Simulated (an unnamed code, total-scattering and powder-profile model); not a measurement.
**InPb3C: what the settings do to G(r)**

Space group Pm-3m (no. 221), a = 5.0835 Å.

| site | atom | x | y | z |
| --- | --- | --- | --- | --- |
| 3c | Pb | 0 | 1/2 | 1/2 |
| 1a | In | 0 | 0 | 0 |
| 1b | C | 1/2 | 1/2 | 1/2 |

The structure is made up (other elements in a known structure type) and was relaxed with DFT (r2SCAN) in that symmetry; it need not be stable.

G(r) = 4πr[ρ(r) − ρ₀] is calculated in real space: each pair gives a Gaussian of variance (Ui + Uj)(1 − δ₂/r² + Qbroad²r²) and weight bi bj/⟨b⟩², damped by exp(−(Qdamp r)²/2) and cut at Qmax. Base settings: X-ray weights (bi = Z), Uiso Pb 0.0062, In 0.0086, C 0.0128 Å², Qmax 18 Å⁻¹, Qdamp 0.045 Å⁻¹, Qbroad 0.017 Å⁻¹, δ₂ 2 Å², r up to 15.0 Å.

Maxima of clear prominence from the shortest distance on (24 at most), r in Å (G in Å⁻²): 3.60 (12.2), 5.08 (2.9), 6.22 (12.1), 7.20 (3.4), 8.03 (7.8), 8.79 (-0.3), 9.51 (14.0), 10.24 (-2.2), 10.78 (7.0), 11.36 (3.0), 11.92 (2.0), 12.46 (2.1), 12.96 (13.2), 13.92 (5.5), 14.39 (-2.2), 14.81 (4.9).

Change: Uiso to Pb 0.0124, In 0.0172, C 0.0256.

Maxima: 3.59 (8.6), 5.08 (1.4), 6.22 (8.1), 7.19 (1.7), 8.03 (4.7), 8.80 (-1.2), 9.51 (9.2), 10.78 (4.1), 11.37 (1.1), 11.91 (0.3), 12.47 (0.2), 12.96 (8.3), 13.92 (2.8), 14.82 (2.1). Against the base, the maximum nearest 3.60 Å goes from 12.2 to 8.6 Å⁻² (shells may merge or split there), the r.m.s. of G beyond 10.5 Å goes from 4.10 to 2.72 and the largest change of G is -4.8 Å⁻², at 12.9 Å. Widths go as √(Ui + Uj), so peaks sink and close shells merge.

Change: Uiso to Pb 0.0248, In 0.0344, C 0.0512.

Maxima: 3.59 (5.7), 5.08 (0.3), 6.22 (5.0), 7.19 (0.4), 8.03 (2.3), 9.51 (5.4), 10.79 (1.9), 12.94 (4.8), 13.93 (0.7). Against the base, the maximum nearest 3.60 Å goes from 12.2 to 5.7 Å⁻² (shells may merge or split there), the r.m.s. of G beyond 10.5 Å goes from 4.10 to 1.71 and the largest change of G is -8.5 Å⁻², at 9.5 Å. Widths go as √(Ui + Uj), so peaks sink and close shells merge.

Measured cost of a run of the study that this comes from (unnamed code, cell relaxation, r2SCAN, InPb3C, 5 atoms, k-mesh 6×6×6, cutoff 500 eV): 11 s on 4 threads of AMD EPYC 9B14 (Zen 4), shared host.

[A formula made up here can match a known compound.]
